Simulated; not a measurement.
# Nb wire along [110], 4 atoms a period: bands by functional and under strain, part 2 of 4

Aim: is the Nb wire along [110], 4 atoms a period a metal or a semiconductor?

DFT PBE, plane waves, PAW; relaxation of a wire's period (the session's first sound run).

So far. Step 2 (The relaxed wire): The cell's length comes to 3.161 Å with spin left out. That is -32 % against the start, more than a small adjustment. 4 contacts a cell pass between under 1.1 and over 1.27 times the sum of covalent radii, so the wire has rearranged from the shape that names it.

### Step 3. The wire at its relaxed period

This step: DFT PBE, plane waves, PAW; channels and complex bands of a perfect wire.

At the relaxed period the Bloch states of the perfect wire are found at each energy: those that move forward count the open channels, and those that decay describe how a disturbance dies away inside the wire itself. An energy step of 0.035 eV is under the 0.039 eV that the program asks for its thermal average at 300 K.

The input, input.yaml:

```yaml
crystal:
  lattice:
    - [8.455, 0.0, 0.0]
    - [0.0, 9.141, 0.0]
    - [0.0, 0.0, 3.1607051812]
  atoms:
    - { symbol: Nb, position: [0.375784888, 0.385169866, 0.0] }
    - { symbol: Nb, position: [0.624215112, 0.614778, 0.0] }
    - { symbol: Nb, position: [0.375784888, 0.614778, 0.5] }
    - { symbol: Nb, position: [0.624215112, 0.385169866, 0.5] }
kpoints:
  mp_grid: { grid: [1, 1, 26] }
  band_path: { path: ["Γ", Z], npoints: 50 }
scf:
  occupations: { method: fermi_dirac, width: 0.05 }
hamiltonian:
  xc: pbe
output:
  transmission:
    e_range: [-2, 2]
    de: 0.035
    kmesh: [1, 1]
    reduced_basis: true
    leads: [[0, 0]]
  dos: { e_range: [-5, 4] }
  write_potential: true
  write_density: true
  volumetric_format: npy
  elf: true
```

The run is started by

```sh
$ dft run input.yaml --threads 8 --pin off --max-ram 16384MiB --backend cpu --events-out ev --progress --plain --runs-dir out
```

Numbers of over 12 decimals in the logs are rounded to 6 here.

The program printed:

```text
[...]
Crystal: 4 atoms, lattice volume = 244.282 Å³
Basis set: ecut = 420 eV, 4773 PW (Γ)
Bands: 32, of which v1, the nominal top of the filled ones, is band 26 counted from 1 (25 counted from 0)
Symmetry: 8 space group operations
[...]
k-points: 14 of 26
[...]
SCF iter   1: F=—  HF=-18202.127061 eV  |F-HF|=—  |Δ(HF+E_count)|=         —  Δρ=5.77e-3  dr2=8.34e-2  ethr=1.77e-3  ⟨swp⟩=7.6  Hψ=2127  notcnv=0
[...]
SCF iter   8: F=-18202.137985 eV  HF=-18202.137985 eV  |F-HF|=2.63e-8  |Δ(HF+E_count)|=   1.74e-7  Δρ=2.72e-6  dr2=1.43e-8  ethr=1.92e-10  ⟨swp⟩=5.3  Hψ=1337  notcnv=0
SCF 1 converged in 8 iterations: F = -18202.137985 eV  dr2 = 1.43e-8
[...]
NSCF: frozen V_eff on 51 k-points
transmission: 4 of 24 steps passed
transmission: 8 of 24 steps passed
[...]
transmission: 24 of 24 steps passed
WARN: The output density's exchange-correlation potential varies sharply where the density is thin. Do not read a vacuum level from v_tot or v_xc, or from such a field of the output density. On a cell that repeats whose density bears no net charge and no dipole along the vacuum's axis use v_es (v_loc + v_h of the components); under efield.dipole_correction with no amplitude use v_es + v_field, which holds any externa [...]
Second SCF, for the conductance: iteration 1, dr2 2.958e-4 eV
Second SCF, for the conductance: iteration 2, dr2 6.115e-5 eV
Second SCF, for the conductance: iteration 3, dr2 4.045e-5 eV
Second SCF, for the conductance: iteration 4, dr2 3.306e-6 eV
Second SCF, for the conductance: iteration 5, dr2 4.926e-7 eV
Second SCF, for the conductance: iteration 6, dr2 4.367e-8 eV
transmission: 4 of 24 steps passed
transmission: 8 of 24 steps passed
[...]
transmission: 24 of 24 steps passed
SCF converged after 8 iterations
Free energy (F): -18202.137985 eV
[...]
Internal energy: -18202.116500 eV  (E = F + TS)
E sigma→0 (E₀):  -18202.127243 eV
Entropy (-TS):   -0.021485 eV (-5.371 meV/atom)
Fermi energy:    3.341276 eV
[...]
--- Band table (eV; the first three rows and the last of 14) ---
  k-point 0: bands = [... 22 lower, 2.7268, 2.7754, 2.8547, 2.8923, 3.7758, 3.8174, 3.8276, 3.9221, ... 2 higher]
  k-point 1: bands = [... 22 lower, 2.6587, 2.7389, 2.8065, 2.8693, 3.8432, 3.8900, 3.9225, 3.9456, ... 2 higher]
  k-point 2: bands = [... 22 lower, 2.4962, 2.6146, 2.6391, 2.9123, 4.0139, 4.0148, 4.0225, 4.1000, ... 2 higher]
  k-point 13: bands = [... 22 lower, 1.9775, 1.9775, 3.2385, 3.2385, 4.2886, 4.2886, 4.7332, 4.7332, ... 2 higher]
--- Transmission ---
  basis      : 679 plane waves across, 4 finite elements along
  points     : 1, standing for a mesh of 1 x 1
  filling    : by a second SCF (6 iterations) under fermi_dirac of width 0.025852 eV on a mesh of 1 x 1 x 42, whose Fermi level is 3.345746 eV
  energies   : 115 from -2.000000 to 1.990000 eV about the Fermi level, 0.035000 eV apart; the leads are filled to 0.000000 eV, and channels, transmission and decay are at -0.005000 eV
  crystal 0  : Nb4, at the sites [0, 0], period 3.1607 Å: whole cells are its period
    offset         : up to 0.0000 Å between an atom of the period and one for which it stands
    filled         : 0.1 meV over the level at which it is neutral
    channels       : 0.000000e0 a spin
    conductance    : 2.8498e13 S/m² at 300 K; may be off by some 0.4 % by where its bands' edges are placed, 0.0 % from the distance to neutral
    slowest decay  : 0.0649 /Å at (0.0000, 0.0000)
```

Elapsed: 50 s, on 8 threads of AMD EPYC 9B45 (Zen 5), shared host; peak memory 1.9 GiB.

Reading the cycles: dr2 is the Hartree energy of the density residual (eV), the measure of convergence; HF is the Harris–Foulkes estimate of the energy, which meets the free energy F at convergence.

Numbers from this step:

```yaml
energy_at_zero_smearing: -18202.1272 eV
channels_at_the_energy_nearest_the_fermi_level_one_spin: 0
conductance_of_the_lead_as_this_run_defines_it: 0.2843 G₀
slowest_decay_in_the_lead_at_the_energy_nearest_the_fermi_level: 0.0649 Å⁻¹
band_gap: 0.1473 eV
```

The open channels of the lead, one spin by energy, zero at the Fermi level:

energy (eV), open channels of the lead, one spin and a bar:
```
   -2.000        5.0 ##############
   -1.895        7.0 ###################
   -1.790        3.0 ########
   -1.685        3.0 ########
   -1.615        7.0 ###################
   -1.510       11.0 ##############################
   -1.405       11.0 ##############################
   -1.300        6.0 ################
   -1.195        6.0 ################
   -1.090        6.0 ################
   -0.985        6.0 ################
   -0.915        6.0 ################
   -0.810        6.0 ################
   -0.705        6.0 ################
   -0.600        5.0 ##############
   -0.495        4.0 ###########
   -0.390        4.0 ###########
   -0.285        4.0 ###########
   -0.215        4.0 ###########
   -0.110        2.0 #####
   -0.005        0.0 
    0.100        2.0 #####
    0.205        4.0 ###########
    0.310        4.0 ###########
    0.415        4.0 ###########
    0.485        7.0 ###################
    0.590        8.0 ######################
    0.695        7.0 ###################
    0.800        9.0 #########################
    0.905        8.0 ######################
    1.010        6.0 ################
    1.115        6.0 ################
    1.185        6.0 ################
    1.290        6.0 ################
    1.395        6.0 ################
    1.500        6.0 ################
    1.605        6.0 ################
    1.710        6.0 ################
    1.815       10.0 ###########################
    1.885        9.0 #########################
```

The slowest values at each energy, most degenerate partners merged, listed up to 1.5 1/Å. The Im kz of the slowest decaying states by energy, zero at the Fermi level:

```
energy (eV)  decay 1 (Å⁻¹)  decay 2 (Å⁻¹)  decay 3 (Å⁻¹)  decay 4 (Å⁻¹)
     -2.000         0.0267         0.0702          0.348          0.462
     -1.790         0.0311         0.0359          0.165          0.252
     -1.615         0.0815          0.117          0.487          0.624
     -1.405          0.491          0.566          0.672          0.852
     -1.195          0.113          0.116          0.116          0.489
     -0.985          0.150          0.151          0.164          0.425
     -0.810          0.161          0.162          0.186          0.346
     -0.600         0.0348          0.161          0.163          0.197
     -0.390         0.0584          0.117          0.149          0.151
     -0.215          0.102          0.127          0.131          0.138
     -0.005         0.0649         0.0728         0.0827          0.103
      0.205          0.105          0.122          0.129          0.130
      0.415         0.0350         0.0599         0.0643          0.130
      0.590          0.105          0.189          0.241          0.286
      0.800          0.138          0.153          0.208          0.232
      1.010         0.0697          0.103          0.178          0.181
      1.185         0.0991          0.129          0.166          0.181
      1.395          0.139          0.144          0.151          0.170
      1.605         0.0965          0.108          0.146          0.198
      1.815          0.122          0.150          0.218          0.280
```

The electronic bands at the labelled points (eV, zero at the Fermi level):

```
  point  band 23  band 24  band 25  band 26  band 27  band 28  band 29  band 30
      Γ    -0.61    -0.57    -0.49    -0.45     0.43     0.48     0.49     0.58
halfway    -1.64    -1.59    -1.36    -0.15     0.22     0.25     0.80     1.11
      Z    -1.36    -1.36    -0.10    -0.10     0.95     0.95     1.39     1.39
```

Valence density in the ca plane at fractional y = 0.385, with atoms of Nb within 0.2 Å of it. It is the smooth field of the valence electrons, not physical close to the nuclei.

Ten even steps from '_' (0.0 e/Å³) to '@' (5.1 e/Å³), each cell a mean:
```
________________________________
________________________________
________________________________
________________________________
________________________________
________________________________
__________..::------::..________
________..==**%%%%%%**==..______
______..::**@@@@@@@@@@**::..____
______..::++%%@@@@@@%%++::..____
________..::==++**++==::..______
....______..............______..
----::....______________....::--
%%%%**==..______________..==**%%
@@@@@@**::..__________..::**@@@@
@@@@%%++::______________::++%%@@
**++==::..______________..::==++
......______________________....
________________________________
________________________________
________________________________
________________________________
________________________________
________________________________
```
Columns run along c (3.2 Å), rows up along a (8.5 Å). Atoms in or near the plane, at fractional coordinates: Nb at (0.00, 0.38), Nb at (0.50, 0.62).

ELF in the ca plane at fractional y = 0.385, with atoms of Nb within 0.2 Å of it. It is the smooth field of the valence electrons, not physical close to the nuclei.

Ten even steps from '0' (0.01) to '9' (0.77), each cell a mean:
```
0000000000000000
1111110000011111
3333222222222333
5544332222233445
6654322212223456
6543223333322345
5432357888753234
4322599989995223
4323799525997323
5422699767996224
5543468999864345
4444344555443444
7764334454433467
8998533565335899
2589732343237985
6799622343226997
9997422454224799
6543223565322345
2222235666532222
2222345666543222
2222334444433222
1111112222211111
0000000000000000
0000000000000000
```
Columns run along c (3.2 Å), rows up along a (8.5 Å). Atoms in or near the plane, at fractional coordinates: Nb at (0.00, 0.38), Nb at (0.50, 0.62).

Electrostatic potential energy in the ca plane at fractional y = 0.385, with atoms of Nb within 0.2 Å of it. With pseudopotentials it is smooth inside the atoms' cores, unlike the true potential.

Ten even steps from '0' (-74 eV) to '9' (7 eV), each cell a mean:
```
9999999999999999
9999999999999999
9999999999999999
9999999999999999
9999999999999999
9999998888899999
9999876555678999
9998642101246899
9987520000025789
9998631000136899
9998764333467899
8888888777888888
5567889999988765
0124689999986421
0002578999875200
0013689999986310
3346789999987643
7788999999999887
9999999999999999
9999999999999999
9999999999999999
9999999999999999
9999999999999999
9999999999999999
```
Columns run along c (3.2 Å; values clipped at the 3rd and 97th percentile), rows up along a (8.5 Å). Atoms in or near the plane, at fractional coordinates: Nb at (0.00, 0.38), Nb at (0.50, 0.62).

By hand: the program gives 2.8498 × 10^13 S/m² over the cell's cross-section of 77.29 Å² = 7.729 × 10^-19 m², so one cell conducts 2.203 × 10^-5 S. Divided by G0 = 2e²/h = 7.748 × 10^-5 S this is 0.284 G0, a resistance of 45.4 kΩ.

At the computed energy nearest the Fermi level there are 0 channels a spin, and the thermal average gives 0.284 G₀; the gap is 0.15 eV.

### Step 4. Another level of theory, level LDA, cutoff 420 eV

This step: DFT LDA, plane waves, PAW; bands of a perfect wire at the PBE geometry.

The atoms stay at the PBE geometry and the functional changes. At fixed atoms LDA and the gradient-corrected functionals usually give like bands; this run checks that. Against the first PBE run of this kind, the mesh along the wire has 19 points against 26.

input.yaml, the sections that differ from step 3:

```yaml
kpoints:
  mp_grid: { grid: [1, 1, 19] }
  band_path: { path: ["Γ", Z], npoints: 50 }
hamiltonian:
  xc: lda
# crystal, scf: as in step 3
# output: removed
```

The program printed:

```text
[...]
Crystal: 4 atoms, lattice volume = 244.282 Å³
Basis set: ecut = 420 eV, 4773 PW (Γ)
Bands: 32, of which v1, the nominal top of the filled ones, is band 26 counted from 1 (25 counted from 0)
Symmetry: 8 space group operations
[...]
k-points: 10 of 19
[...]
SCF iter   1: F=—  HF=-17762.308165 eV  |F-HF|=—  |Δ(HF+E_count)|=         —  Δρ=7.28e-3  dr2=8.92e-2  ethr=1.77e-3  ⟨swp⟩=7.6  Hψ=1520  notcnv=0
[...]
SCF iter   8: F=-17762.300181 eV  HF=-17762.300181 eV  |F-HF|=5.99e-9  |Δ(HF+E_count)|=   1.00e-7  Δρ=2.02e-6  dr2=9.92e-9  ethr=1.92e-10  ⟨swp⟩=4.1  Hψ=841  notcnv=0
SCF 1 converged in 8 iterations: F = -17762.300181 eV  dr2 = 9.92e-9
[...]
SCF converged after 8 iterations
Free energy (F): -17762.300181 eV
[...]
Internal energy: -17762.276511 eV  (E = F + TS)
E sigma→0 (E₀):  -17762.288346 eV
Entropy (-TS):   -0.023670 eV (-5.917 meV/atom)
Fermi energy:    3.054557 eV
[...]
--- Band table (eV; the first three rows and the last of 10) ---
  k-point 0: bands = [... 22 lower, 2.4557, 2.4983, 2.5810, 2.6241, 3.4290, 3.5355, 3.5463, 3.6202, ... 2 higher]
  k-point 1: bands = [... 22 lower, 2.3340, 2.4321, 2.4728, 2.6082, 3.5541, 3.6447, 3.6642, 3.7128, ... 2 higher]
  k-point 2: bands = [... 22 lower, 2.0780, 2.1797, 2.2636, 2.6865, 3.6886, 3.7906, 3.8106, 3.8596, ... 2 higher]
  k-point 9: bands = [... 22 lower, 1.6375, 1.8129, 2.8497, 2.9935, 3.9834, 3.9915, 4.3241, 4.5197, ... 2 higher]
```

Wall time 0.97 s (8 threads); peak memory 0.73 GiB; 6 s of CPU time.

Numbers from this step:

```
energy at zero smearing : -17762.2883 eV
band gap                : 0.1351 eV
```

Electronic bands along the path, in eV, zero at the Fermi level:

```
  point  band 23  band 24  band 25  band 26  band 27  band 28  band 29  band 30
      Γ    -0.60    -0.56    -0.47    -0.43     0.37     0.48     0.49     0.57
halfway    -1.64    -1.59    -1.34    -0.14     0.21     0.24     0.83     1.10
      Z    -1.34    -1.34    -0.10    -0.10     0.97     0.97     1.36     1.36
```

The gap is 0.135 eV, against 0.147 eV under PBE at the relaxed period.

### Step 5. Levels at the same atoms, level PBEsol, cutoff 420 eV

This step: DFT PBEsol, plane waves, PAW; bands of a perfect wire at the PBE geometry.

The atoms stay at the PBE geometry and the functional changes. At fixed atoms LDA and the gradient-corrected functionals usually give like bands; this run checks that. Against the first PBE run of this kind, the mesh along the wire has 19 points against 26.

input.yaml: that of step 4 with these lines changed.

```diff
@@ -16,2 +16,2 @@
 hamiltonian:
-  xc: lda
+  xc: pbesol
```

The program printed:

```text
[...]
Crystal: 4 atoms, lattice volume = 244.282 Å³
Basis set: ecut = 420 eV, 4773 PW (Γ)
Bands: 32, of which v1, the nominal top of the filled ones, is band 26 counted from 1 (25 counted from 0)
Symmetry: 8 space group operations
[...]
k-points: 10 of 19
[...]
--- Band table (eV; the first three rows and the last of 10) ---
  k-point 0: bands = [... 22 lower, 2.6320, 2.6916, 2.7716, 2.8001, 3.6848, 3.7324, 3.7431, 3.8607, ... 2 higher]
  k-point 1: bands = [... 22 lower, 2.5117, 2.6247, 2.6511, 2.7990, 3.8085, 3.8611, 3.9050, 3.9080, ... 2 higher]
  k-point 2: bands = [... 22 lower, 2.2575, 2.3603, 2.4543, 2.8780, 3.9456, 4.0321, 4.0558, 4.1126, ... 2 higher]
  k-point 9: bands = [... 22 lower, 1.8167, 1.9913, 3.0315, 3.1774, 4.1596, 4.1672, 4.5484, 4.7422, ... 2 higher]
[key lines of the parts left out:]
SCF converged after 8 iterations
Free energy (F): -17974.058453 eV
Fermi energy:    3.246844 eV
```

Wall time 1.1 s (8 threads); peak memory 0.74 GiB.

The electronic bands at the labelled points (eV, zero at the Fermi level):

```
  point  band 23  band 24  band 25  band 26  band 27  band 28  band 29  band 30
      Γ    -0.61    -0.56    -0.48    -0.45     0.44     0.49     0.50     0.61
halfway    -1.65    -1.60    -1.35    -0.14     0.22     0.25     0.80     1.14
      Z    -1.35    -1.35    -0.11    -0.11     0.95     0.95     1.39     1.39
```

The gap is 0.149 eV, against 0.147 eV under PBE at the relaxed period.

### Step 6. Another level of theory, level r2SCAN, cutoff 500 eV

This step: DFT r2SCAN, plane waves, PAW; bands of a perfect wire at the PBE geometry.

The atoms stay at the PBE geometry and the functional changes. r2SCAN also reads the kinetic-energy density; it often gives larger moments and wider gaps than PBE, at a higher cost. Against the first PBE run of this kind, the cutoff is 500 eV against 420 and the mesh along the wire has 19 points against 26.

input.yaml: that of step 5 with these lines changed.

```diff
@@ -16,2 +16,2 @@
 hamiltonian:
-  xc: pbesol
+  xc: r2scan
```

The program printed:

```text
[...]
Crystal: 4 atoms, lattice volume = 244.282 Å³
Basis set: ecut = 500 eV, 6253 PW (Γ), exchange–correlation on 256×288×96 points (64 copies of the dense FFT grid, shifted against one another)
Bands: 32, of which v1, the nominal top of the filled ones, is band 26 counted from 1 (25 counted from 0)
Symmetry: 8 space group operations
[...]
k-points: 10 of 19
[...]
--- Band table (eV; the first three rows and the last of 10) ---
  k-point 0: bands = [... 22 lower, 2.6484, 2.7176, 2.7920, 2.8282, 3.8526, 3.8614, 3.9584, 3.9724, ... 2 higher]
  k-point 1: bands = [... 22 lower, 2.5265, 2.6452, 2.6763, 2.8221, 3.9895, 4.0173, 4.0345, 4.0812, ... 2 higher]
  k-point 2: bands = [... 22 lower, 2.2657, 2.3759, 2.4611, 2.9092, 4.1461, 4.1684, 4.2999, 4.3163, ... 2 higher]
  k-point 9: bands = [... 22 lower, 1.7582, 1.9401, 3.1059, 3.2736, 4.2760, 4.2845, 4.8283, 5.0345, ... 2 higher]
[key lines of the parts left out:]
SCF converged after 9 iterations
Free energy (F): -18247.159389 eV
Fermi energy:    3.372645 eV
```

It took 2.2 s on 8 threads; peak memory 1.2 GiB.

The gap is 0.215 eV, against 0.147 eV under PBE at the relaxed period.

### Step 7. The series together

Times are for 8 threads of AMD EPYC 9B45 (Zen 5), shared host. The runs compared:

```
no.   level  band gap (eV)    time  memory (GiB)
  1     LDA         0.1351  0.97 s          0.73
  2  PBEsol         0.1492   1.1 s          0.74
  3  r2SCAN         0.2154   2.2 s           1.2
```

[end of part 2 of 4]

[Logs are printed without paths, hosts, clocks, repeated set-up lines and the standing remarks that a program may print on its own settings, such as how far it seeks lower states.]

[Hosts, paths, dates, database ids (printed as entryN), source tags and the programs' standing remarks are cut or masked in the printed files.]
